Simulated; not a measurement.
# SnO2 monolayer (1T): optical mode 1 Eu against strain, fitted and tested on a withheld row

System: SnO2 monolayer (1T), 1 Sn and 2 O in the cell. From the study “SnO2 monolayer (1T) under biaxial strain in the plane of the sheet”.

Method: DFT PBE, scalar-relativistic, plane waves, PAW; PAW set soft_1. Settings shared by all rows: cutoff 420 eV, 9×9×1 k-mesh. These are harmonic frequencies at zero temperature: anharmonic shifts, linewidths and thermal expansion are left out. Spin-orbit coupling is left out, which can matter for the heavy elements here. The starting cell was built on a prototype and not taken from a measurement. Only the zone centre was solved, so an instability at another wavevector cannot show here. In a sheet the LO-TO splitting vanishes at the zone centre, so no such term is missing here.

Optical modes are counted from below at rest and tracked from member to member by their patterns, and modes that stay within 0.3 cm⁻¹ of each other stand once; labels, where given, are those at rest; the cell is clamped and the atoms are relaxed.

Computed values, one withheld:

| strain (%) | optical mode 1 Eu (cm⁻¹) |
| --- | --- |
| -3 | 411.49 |
| -2 | 401.96 |
| -1 | ? |
| 0 | 381.13 |
| 1 | 369.87 |
| 2 | 358.11 |
| 3 | 345.87 |
| 4 | 333.15 |
| 5 | 319.98 |

**Question.** Fit the rows given and predict the optical mode 1 Eu at strain = -1 %.

**Law.** A mode that keeps its pattern shifts smoothly with strain, linearly at first; a cubic holds the slope and its change. In symbols, ω = c0 + c1 x + c2 x² + c3 x³, x in %, with optical mode 1 Eu in cm⁻¹.

**Fit.** Least squares on 8 rows gives c0 = 381.123, c1 = -10.977, c2 = -0.27169 and c3 = 0.0043069.

```
strain (%)  computed      fit  computed − fit
        -3    411.49  411.493          -0.003
        -2    401.96  401.956           0.004
         0    381.13  381.123           0.007
         1    369.87  369.879          -0.009
         2    358.11  358.117          -0.007
         3    345.87  345.863           0.007
         4    333.15  333.144           0.006
         5    319.98  319.984          -0.004
```

At zero strain the mode shifts by -11 cm⁻¹, or -2.88 %, for each percent of strain.

**Prediction.** At strain = -1 % the law predicts 391.824 cm⁻¹. The computed value is 391.83 cm⁻¹, within one unit of its last digit of the prediction. The row lies between fitted rows, so this is an interpolation. The miss is of the size of the rounding of the printed values.

Measured cost of this study's runs, whether or not they are used above (PBE, SnO2, 3 atoms, k-mesh 9×9×1, cutoff 420 eV), all on 4 threads of Arm Neoverse V2, shared host:

| run | runs | wall time |
| --- | --- | --- |
| cell relaxation | 3 | 2.6 to 8.3 s each |
| DFPT phonons | 9 | 17 to 20 s each |
| relaxation of atoms | 8 | 3.7 to 4.6 s each |

[Logs are printed without paths, hosts, clocks, repeated set-up lines and the standing remarks that a program may print on its own settings, such as how far it seeks lower states.]

[Hosts, paths, dates, database ids (printed as entryN), source tags and the programs' standing remarks are cut or masked in the printed files.]
